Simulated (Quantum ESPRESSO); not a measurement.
# 1T-BiTeBr, 1 layer: a series in biaxial strain, part 5 of 7

Wanted: a table for 1T-BiTeBr, 1 layer against biaxial strain, and what can be fitted to it.

Quantum ESPRESSO 7.5; plane-wave DFT, PBE, GBRV ultrasoft pseudopotentials.

So far. Step 3 (Relaxing the ions, -4 %): The relaxation lowers the energy by 15 meV an atom. Step 6 (Band structure, -4 %): Along this path the valence top lies between K and Γ and the conduction bottom at Γ.

### Step 7. Relaxing the ions, -3 %

Contents of m1.relax.in:

```
&control
  prefix = 'm1.relax'
  outdir = './out'
  pseudo_dir = './pseudo'
  nstep = 40
  forc_conv_thr = 0.0003
  calculation = 'relax'
  tstress = .true.
/
&system
  ibrav = 0
  nat = 3
  ntyp = 3
  ecutwfc = 50
  ecutrho = 250
  occupations = 'smearing'
  smearing = 'fd'
  degauss = 0.002
/
&electrons
  conv_thr = 1e-09
  mixing_beta = 0.4
  electron_maxstep = 120
  mixing_mode = 'plain'
/
&ions
/
ATOMIC_SPECIES
  Br  79.9040  br_pbe_v1.4.uspp.F.UPF
  Bi  208.9804  bi_pbe_v1.uspp.F.UPF
  Te  127.6000  te_pbe_v1.uspp.F.UPF
CELL_PARAMETERS angstrom
  4.21317842270000 0.00000000000000 0.00000000000000
  -2.10658921135000 3.64871954477000 0.00000000000000
  0.00000000000000 0.00000000000000 18.11082310000000
ATOMIC_POSITIONS crystal
  Br  0.666666666700 0.333333333300 0.399134818900
  Bi  0.000000000000 0.000000000000 0.499599541000
  Te  0.333333333300 0.666666666700 0.596225239300
K_POINTS automatic
  12 12 1 0 0 0
```

The run is started by

```bash
$ OMP_NUM_THREADS=1 mpirun -n 4 pw.x -nk 4 -in m1.relax.in > m1.relax.out
```

The log of the run:

```text
[banner, memory and clock lines left out]
Program PWSCF v.7.5 starts
[...]
Message from routine setup:
[...]
number of electrons       =        28.00
     number of Kohn-Sham states=           18
     kinetic-energy cutoff     =      50.0000  Ry
     charge density cutoff     =     250.0000  Ry
[...]
number of k points=    19  Fermi-Dirac smearing, width (Ry)=  0.0020
[...]
Dense  grid:   125147 G-vectors     FFT dimensions: (  45,  45, 180)
[...]
negative rho (up, down):  4.557E-02 0.000E+00
     Starting wfcs are   17 randomized atomic wfcs +    1 random wfcs
[...]
negative rho (up, down):  4.349E-02 0.000E+00
[...]
estimated scf accuracy    <       0.31712755 Ry
[...]
negative rho (up, down):  4.373E-02 0.000E+00
[...]
estimated scf accuracy    <       0.35273952 Ry
[...]
negative rho (up, down):  4.371E-02 0.000E+00
[...]
estimated scf accuracy    <       0.11549881 Ry
[...]
negative rho (up, down):  4.376E-02 0.000E+00
[...]
estimated scf accuracy    <       0.00471483 Ry
[...]
negative rho (up, down):  4.399E-02 0.000E+00
[...]
estimated scf accuracy    <       0.00060549 Ry
[...]
negative rho (up, down):  4.400E-02 0.000E+00
[...]
estimated scf accuracy    <       0.00025256 Ry
[...]
negative rho (up, down):  4.402E-02 0.000E+00
[...]
estimated scf accuracy    <       0.00004335 Ry
[...]
negative rho (up, down):  4.401E-02 0.000E+00
[...]
estimated scf accuracy    <       0.00001126 Ry
[...]
negative rho (up, down):  4.401E-02 0.000E+00
[...]
estimated scf accuracy    <       0.00000292 Ry
[...]
negative rho (up, down):  4.401E-02 0.000E+00
[...]
estimated scf accuracy    <       0.00000003 Ry
[...]
negative rho (up, down):  4.401E-02 0.000E+00
[...]
estimated scf accuracy    <       0.00000001 Ry
[...]
negative rho (up, down):  4.401E-02 0.000E+00
[...]
estimated scf accuracy    <       0.00000002 Ry
[...]
negative rho (up, down):  4.401E-02 0.000E+00
[...]
the Fermi energy is    -0.9551 ev
!    total energy              =    -258.72584401 Ry
     estimated scf accuracy    <          5.5E-10 Ry
     smearing contrib. (-TS)   =      -0.00000000 Ry
     internal energy E=F+TS    =    -258.72584401 Ry
[...]
one-electron contribution =    -626.72748028 Ry
     hartree contribution      =     319.57262287 Ry
     xc contribution           =    -105.20036230 Ry
     ewald contribution        =     153.62937570 Ry
     convergence has been achieved in  13 iterations
     negative rho (up, down):  4.401E-02 0.000E+00
[...]
Total force =     0.022550     Total SCF correction =     0.000069
[...]
negative rho (up, down):  4.401E-02 0.000E+00
[...]
negative rho (up, down):  4.384E-02 0.000E+00
[...]
negative rho (up, down):  4.384E-02 0.000E+00
[...]
estimated scf accuracy    <       0.00001464 Ry
[...]
negative rho (up, down):  4.384E-02 0.000E+00
[...]
estimated scf accuracy    <       0.00004510 Ry
[...]
negative rho (up, down):  4.385E-02 0.000E+00
[...]
estimated scf accuracy    <       0.00000117 Ry
[...]
negative rho (up, down):  4.385E-02 0.000E+00
[...]
estimated scf accuracy    <       0.00000016 Ry
[...]
negative rho (up, down):  4.385E-02 0.000E+00
[...]
estimated scf accuracy    <       0.00000002 Ry
[...]
negative rho (up, down):  4.385E-02 0.000E+00
[...]
estimated scf accuracy    <          2.3E-09 Ry
[...]
negative rho (up, down):  4.385E-02 0.000E+00
[...]
the Fermi energy is    -0.9346 ev
!    total energy              =    -258.72630464 Ry
     estimated scf accuracy    <          1.8E-10 Ry
     smearing contrib. (-TS)   =      -0.00000000 Ry
     internal energy E=F+TS    =    -258.72630464 Ry
[...]
one-electron contribution =    -625.51894412 Ry
     hartree contribution      =     318.96982663 Ry
     xc contribution           =    -105.19366505 Ry
     ewald contribution        =     153.01647791 Ry
     convergence has been achieved in   7 iterations
     negative rho (up, down):  4.385E-02 0.000E+00
[...]
Total force =     0.018477     Total SCF correction =     0.000027
[...]
negative rho (up, down):  4.385E-02 0.000E+00
[...]
WARNING: bfgs curvature condition failed, Theta= 0.985
[...]
negative rho (up, down):  4.370E-02 0.000E+00
[...]
negative rho (up, down):  4.370E-02 0.000E+00
[...]
estimated scf accuracy    <       0.00001422 Ry
[...]
negative rho (up, down):  4.370E-02 0.000E+00
[...]
estimated scf accuracy    <       0.00003146 Ry
[...]
negative rho (up, down):  4.370E-02 0.000E+00
[...]
estimated scf accuracy    <       0.00000246 Ry
[...]
negative rho (up, down):  4.370E-02 0.000E+00
[...]
estimated scf accuracy    <       0.00000025 Ry
[...]
negative rho (up, down):  4.370E-02 0.000E+00
[...]
estimated scf accuracy    <       0.00000002 Ry
[...]
negative rho (up, down):  4.370E-02 0.000E+00
[...]
estimated scf accuracy    <          3.1E-09 Ry
[...]
negative rho (up, down):  4.370E-02 0.000E+00
[...]
estimated scf accuracy    <          2.0E-10 Ry
[...]
negative rho (up, down):  4.370E-02 0.000E+00
[...]
the Fermi energy is    -0.9154 ev
!    total energy              =    -258.72672507 Ry
     estimated scf accuracy    <          2.2E-11 Ry
     smearing contrib. (-TS)   =      -0.00000000 Ry
     internal energy E=F+TS    =    -258.72672507 Ry
[...]
one-electron contribution =    -624.07500921 Ry
     hartree contribution      =     318.24829698 Ry
     xc contribution           =    -105.18609660 Ry
     ewald contribution        =     152.28608375 Ry
     convergence has been achieved in   8 iterations
     negative rho (up, down):  4.370E-02 0.000E+00
[...]
Total force =     0.014612     Total SCF correction =     0.000007
[...]
negative rho (up, down):  4.370E-02 0.000E+00
[...]
negative rho (up, down):  4.356E-02 0.000E+00
[...]
negative rho (up, down):  4.355E-02 0.000E+00
[...]
estimated scf accuracy    <       0.00002892 Ry
[...]
negative rho (up, down):  4.355E-02 0.000E+00
[...]
estimated scf accuracy    <       0.00003746 Ry
[...]
negative rho (up, down):  4.356E-02 0.000E+00
[...]
estimated scf accuracy    <       0.00001039 Ry
[...]
negative rho (up, down):  4.355E-02 0.000E+00
[...]
estimated scf accuracy    <       0.00000074 Ry
[...]
negative rho (up, down):  4.355E-02 0.000E+00
[...]
estimated scf accuracy    <       0.00002426 Ry
[...]
negative rho (up, down):  4.355E-02 0.000E+00
[...]
estimated scf accuracy    <       0.00000331 Ry
[...]
negative rho (up, down):  4.355E-02 0.000E+00
[...]
estimated scf accuracy    <       0.00000012 Ry
[...]
negative rho (up, down):  4.355E-02 0.000E+00
[...]
estimated scf accuracy    <       0.00000002 Ry
[...]
negative rho (up, down):  4.355E-02 0.000E+00
[...]
estimated scf accuracy    <          1.4E-09 Ry
[...]
negative rho (up, down):  4.355E-02 0.000E+00
[...]
estimated scf accuracy    <          1.2E-10 Ry
[...]
negative rho (up, down):  4.355E-02 0.000E+00
[...]
the Fermi energy is    -0.8664 ev
!    total energy              =    -258.72754563 Ry
     estimated scf accuracy    <          2.2E-11 Ry
     smearing contrib. (-TS)   =      -0.00000000 Ry
     internal energy E=F+TS    =    -258.72754563 Ry
[...]
one-electron contribution =    -618.03369979 Ry
     hartree contribution      =     315.22297236 Ry
     xc contribution           =    -105.15708713 Ry
     ewald contribution        =     149.24026893 Ry
     convergence has been achieved in   9 iterations
     negative rho (up, down):  4.355E-02 0.000E+00
[...]
Total force =     0.006578     Total SCF correction =     0.000009
[...]
negative rho (up, down):  4.355E-02 0.000E+00
[...]
negative rho (up, down):  4.375E-02 0.000E+00
[...]
negative rho (up, down):  4.374E-02 0.000E+00
[...]
estimated scf accuracy    <       0.00000812 Ry
[...]
negative rho (up, down):  4.373E-02 0.000E+00
[...]
estimated scf accuracy    <       0.00001036 Ry
[...]
negative rho (up, down):  4.373E-02 0.000E+00
[...]
estimated scf accuracy    <       0.00000339 Ry
[...]
negative rho (up, down):  4.372E-02 0.000E+00
[...]
estimated scf accuracy    <       0.00000013 Ry
[...]
negative rho (up, down):  4.372E-02 0.000E+00
[...]
estimated scf accuracy    <          9.0E-09 Ry
[...]
negative rho (up, down):  4.372E-02 0.000E+00
[...]
estimated scf accuracy    <          1.3E-09 Ry
[...]
negative rho (up, down):  4.372E-02 0.000E+00
[...]
estimated scf accuracy    <          1.1E-10 Ry
[...]
negative rho (up, down):  4.372E-02 0.000E+00
[...]
the Fermi energy is    -0.8688 ev
!    total energy              =    -258.72759578 Ry
     estimated scf accuracy    <          1.4E-11 Ry
     smearing contrib. (-TS)   =      -0.00000000 Ry
     internal energy E=F+TS    =    -258.72759578 Ry
[...]
one-electron contribution =    -616.99239047 Ry
     hartree contribution      =     314.69945094 Ry
     xc contribution           =    -105.15294870 Ry
     ewald contribution        =     148.71829245 Ry
     convergence has been achieved in   8 iterations
     negative rho (up, down):  4.372E-02 0.000E+00
[...]
Total force =     0.005213     Total SCF correction =     0.000006
[...]
negative rho (up, down):  4.372E-02 0.000E+00
[...]
negative rho (up, down):  4.397E-02 0.000E+00
[...]
negative rho (up, down):  4.395E-02 0.000E+00
[...]
estimated scf accuracy    <       0.00001334 Ry
[...]
negative rho (up, down):  4.395E-02 0.000E+00
[...]
estimated scf accuracy    <       0.00004487 Ry
[...]
negative rho (up, down):  4.395E-02 0.000E+00
[...]
estimated scf accuracy    <       0.00000162 Ry
[...]
negative rho (up, down):  4.394E-02 0.000E+00
[...]
estimated scf accuracy    <       0.00000010 Ry
[...]
negative rho (up, down):  4.393E-02 0.000E+00
[...]
estimated scf accuracy    <       0.00000001 Ry
[...]
negative rho (up, down):  4.393E-02 0.000E+00
[...]
estimated scf accuracy    <          9.4E-10 Ry
[...]
negative rho (up, down):  4.393E-02 0.000E+00
[...]
estimated scf accuracy    <          1.9E-10 Ry
[...]
negative rho (up, down):  4.393E-02 0.000E+00
[...]
estimated scf accuracy    <          2.7E-11 Ry
[...]
negative rho (up, down):  4.393E-02 0.000E+00
[...]
estimated scf accuracy    <          1.1E-11 Ry
[...]
negative rho (up, down):  4.393E-02 0.000E+00
[...]
the Fermi energy is    -0.8812 ev
!    total energy              =    -258.72763234 Ry
     estimated scf accuracy    <          1.9E-12 Ry
     smearing contrib. (-TS)   =      -0.00000000 Ry
     internal energy E=F+TS    =    -258.72763234 Ry
[...]
one-electron contribution =    -616.25298285 Ry
     hartree contribution      =     314.32571257 Ry
     xc contribution           =    -105.15081486 Ry
     ewald contribution        =     148.35045280 Ry
     convergence has been achieved in  10 iterations
     negative rho (up, down):  4.393E-02 0.000E+00
[...]
Total force =     0.002297     Total SCF correction =     0.000004
[...]
negative rho (up, down):  4.393E-02 0.000E+00
[...]
negative rho (up, down):  4.401E-02 0.000E+00
[...]
negative rho (up, down):  4.400E-02 0.000E+00
[...]
estimated scf accuracy    <       0.00000273 Ry
[...]
negative rho (up, down):  4.400E-02 0.000E+00
[...]
estimated scf accuracy    <       0.00001302 Ry
[...]
negative rho (up, down):  4.399E-02 0.000E+00
[...]
estimated scf accuracy    <       0.00000007 Ry
[...]
negative rho (up, down):  4.399E-02 0.000E+00
[...]
estimated scf accuracy    <       0.00000001 Ry
[...]
negative rho (up, down):  4.399E-02 0.000E+00
[...]
estimated scf accuracy    <          1.6E-09 Ry
[...]
negative rho (up, down):  4.399E-02 0.000E+00
[...]
estimated scf accuracy    <          1.8E-10 Ry
[...]
negative rho (up, down):  4.399E-02 0.000E+00
[...]
estimated scf accuracy    <          1.6E-11 Ry
[...]
negative rho (up, down):  4.399E-02 0.000E+00
[...]
the Fermi energy is    -0.8897 ev
!    total energy              =    -258.72763961 Ry
     estimated scf accuracy    <          1.2E-12 Ry
     smearing contrib. (-TS)   =      -0.00000000 Ry
     internal energy E=F+TS    =    -258.72763961 Ry
[...]
one-electron contribution =    -616.28126937 Ry
     hartree contribution      =     314.33831240 Ry
     xc contribution           =    -105.15157676 Ry
     ewald contribution        =     148.36689411 Ry
     convergence has been achieved in   8 iterations
     negative rho (up, down):  4.399E-02 0.000E+00
[...]
Total force =     0.000502     Total SCF correction =     0.000000
[...]
negative rho (up, down):  4.399E-02 0.000E+00
[...]
negative rho (up, down):  4.400E-02 0.000E+00
[...]
negative rho (up, down):  4.400E-02 0.000E+00
[...]
estimated scf accuracy    <       0.00000014 Ry
[...]
negative rho (up, down):  4.400E-02 0.000E+00
[...]
estimated scf accuracy    <       0.00000042 Ry
[...]
negative rho (up, down):  4.400E-02 0.000E+00
[...]
estimated scf accuracy    <       0.00000002 Ry
[...]
negative rho (up, down):  4.399E-02 0.000E+00
[...]
estimated scf accuracy    <          2.2E-09 Ry
[...]
negative rho (up, down):  4.399E-02 0.000E+00
[...]
estimated scf accuracy    <          2.1E-10 Ry
[...]
negative rho (up, down):  4.399E-02 0.000E+00
[...]
estimated scf accuracy    <          2.8E-11 Ry
[...]
negative rho (up, down):  4.399E-02 0.000E+00
[...]
the Fermi energy is    -0.8917 ev
!    total energy              =    -258.72764018 Ry
     estimated scf accuracy    <          2.1E-12 Ry
     smearing contrib. (-TS)   =      -0.00000000 Ry
     internal energy E=F+TS    =    -258.72764018 Ry
[...]
one-electron contribution =    -616.40484669 Ry
     hartree contribution      =     314.40001257 Ry
     xc contribution           =    -105.15224146 Ry
     ewald contribution        =     148.42943539 Ry
     convergence has been achieved in   7 iterations
     negative rho (up, down):  4.399E-02 0.000E+00
[...]
Total force =     0.000050     Total SCF correction =     0.000003
[...]
negative rho (up, down):  4.399E-02 0.000E+00
[...]
```

Run time: 4.1 min. Hardware: 4 MPI ranks of Arm Neoverse V1, shared host; peak memory 0.88 GiB.

The steps of the relaxation:

```csv
step,energy less that of the first step (eV),largest force (eV/Å)
1,0.0000,0.4648
2,-0.0063,0.3675
3,-0.0120,0.2695
4,-0.0184,0.2040
5,-0.0232,0.1336
6,-0.0238,0.1094
7,-0.0243,0.0453
8,-0.0244,0.0102
9,-0.0244,0.0010
```

The atoms that moved most (Å):

```csv
atom,dx,dy,dz,length
Br1,0.000,0.000,-0.067,0.067
Te3,0.000,0.000,0.063,0.063
```

Final coordinates:

```xyz
3
Lattice="4.2132 0.0000 0.0000 -2.1066 3.6487 0.0000 0.0000 0.0000 18.1108" Properties=species:S:1:pos:R:3
Br    2.1066    1.2162    7.1619
Bi    0.0000    0.0000    9.0515
Te    0.0000    2.4325   10.8615
```

The relaxation lowers the energy by 8 meV an atom.

Numbers from this step:

- free energy: -3520.1689 eV
- Fermi energy: -0.8917 eV

### Step 8. Self-consistent run, -3 %

Contents of m1.scf.in:

```
&control
  prefix = 'm1.scf'
  outdir = './out'
  pseudo_dir = './pseudo'
  calculation = 'scf'
  tprnfor = .true.
  tefield = .true.
  dipfield = .true.
/
&system
  ibrav = 0
  nat = 3
  ntyp = 3
  ecutwfc = 40
  ecutrho = 200
  occupations = 'smearing'
  smearing = 'fd'
  degauss = 0.002
  edir = 3
  emaxpos = 0.97
  eopreg = 0.04
  eamp = 0.0
  nbnd = 18
/
&electrons
  conv_thr = 1e-09
  mixing_beta = 0.4
  electron_maxstep = 120
  mixing_mode = 'plain'
/
ATOMIC_SPECIES
  Br  79.9040  br_pbe_v1.4.uspp.F.UPF
  Bi  208.9804  bi_pbe_v1.uspp.F.UPF
  Te  127.6000  te_pbe_v1.uspp.F.UPF
CELL_PARAMETERS angstrom
  4.21317842270000 0.00000000000000 0.00000000000000
  -2.10658921135000 3.64871954477000 0.00000000000000
  0.00000000000000 0.00000000000000 18.11082310000000
ATOMIC_POSITIONS crystal
  Br  0.666666666700 0.333333333300 0.395450444600
  Bi  0.000000000000 0.000000000000 0.499783934200
  Te  0.333333333300 0.666666666700 0.599725220400
K_POINTS automatic
  12 12 1 0 0 0
```

The run is started by

```bash
$ OMP_NUM_THREADS=1 mpirun -n 4 pw.x -nk 4 -in m1.scf.in > m1.scf.out
```

The log of the run:

```text
[banner, memory and clock lines left out]
Program PWSCF v.7.5 starts
[...]
number of electrons       =        28.00
     number of Kohn-Sham states=           18
     kinetic-energy cutoff     =      40.0000  Ry
     charge density cutoff     =     200.0000  Ry
[...]
number of k points=    74  Fermi-Dirac smearing, width (Ry)=  0.0020
[...]
Dense  grid:    89561 G-vectors     FFT dimensions: (  36,  36, 160)
[...]
negative rho (up, down):  4.722E-02 0.000E+00
[...]
Starting wfcs are   17 randomized atomic wfcs +    1 random wfcs
[...]
negative rho (up, down):  4.498E-02 0.000E+00
[...]
estimated scf accuracy    <       0.35586818 Ry
[...]
negative rho (up, down):  4.530E-02 0.000E+00
[...]
estimated scf accuracy    <       1.22519961 Ry
[...]
negative rho (up, down):  4.531E-02 0.000E+00
[...]
estimated scf accuracy    <       0.17975886 Ry
[...]
negative rho (up, down):  4.530E-02 0.000E+00
[...]
estimated scf accuracy    <       0.00957402 Ry
[...]
negative rho (up, down):  4.553E-02 0.000E+00
[...]
estimated scf accuracy    <       0.00094266 Ry
[...]
negative rho (up, down):  4.554E-02 0.000E+00
[...]
estimated scf accuracy    <       0.00061469 Ry
[...]
negative rho (up, down):  4.556E-02 0.000E+00
[...]
estimated scf accuracy    <       0.00001809 Ry
[...]
negative rho (up, down):  4.555E-02 0.000E+00
[...]
estimated scf accuracy    <       0.00001486 Ry
[...]
negative rho (up, down):  4.554E-02 0.000E+00
[...]
estimated scf accuracy    <       0.00000184 Ry
[...]
negative rho (up, down):  4.554E-02 0.000E+00
[...]
estimated scf accuracy    <       0.00000049 Ry
[...]
negative rho (up, down):  4.554E-02 0.000E+00
[...]
estimated scf accuracy    <       0.00000007 Ry
[...]
negative rho (up, down):  4.554E-02 0.000E+00
[...]
Total length         32.8555 bohr
[...]
estimated scf accuracy    <       0.00000002 Ry
[...]
negative rho (up, down):  4.554E-02 0.000E+00
[...]
Computed dipole along edir(3) :
        Dipole                0.1422 Ry au,          0.3615 Debye
        Dipole field          0.0010 Ry au,
        Potential amp.       -0.0625 Ry
        Total length         32.8555 bohr
[...]
the Fermi energy is    -0.9293 ev
!    total energy              =    -258.72600995 Ry
     estimated scf accuracy    <          9.3E-10 Ry
     smearing contrib. (-TS)   =      -0.00000000 Ry
     internal energy E=F+TS    =    -258.72600995 Ry
[...]
one-electron contribution =    -616.37709706 Ry
     hartree contribution      =     314.37327221 Ry
     xc contribution           =    -105.15175578 Ry
     ewald contribution        =     148.42943537 Ry
     electric field correction =       0.00013530 Ry
     convergence has been achieved in  13 iterations
     negative rho (up, down):  4.554E-02 0.000E+00
[...]
Total force =     0.001141     Total SCF correction =     0.000082
[...]
```

Elapsed: 75 s, on 4 MPI ranks; peak memory 0.64 GiB; 5 min of CPU time.

Read from the output:

| Quantity | Value |
| --- | --- |
| free energy | -3520.1467 eV |
| Fermi energy | -0.9293 eV |
| dipole along the normal | 0.07526 e·Å |
| valence top, on the run's zero | -1.878 eV |
| conduction bottom, on the run's zero | -0.01265 eV |
| gap by band count | 1.865 eV |

[end of part 5 of 7]

[Logs are printed without paths, hosts, clocks, repeated set-up lines and the standing remarks that a program may print on its own settings, such as how far it seeks lower states.]

[Hosts, paths, dates, database ids (printed as entryN), source tags and the programs' standing remarks are cut or masked in the printed files.]

[Maps of the electrostatic potential energy from the unnamed code leave out the sawtooth potential of an applied field or a dipole correction, so their vacuum need not be flat; planar profiles and work functions include it.]
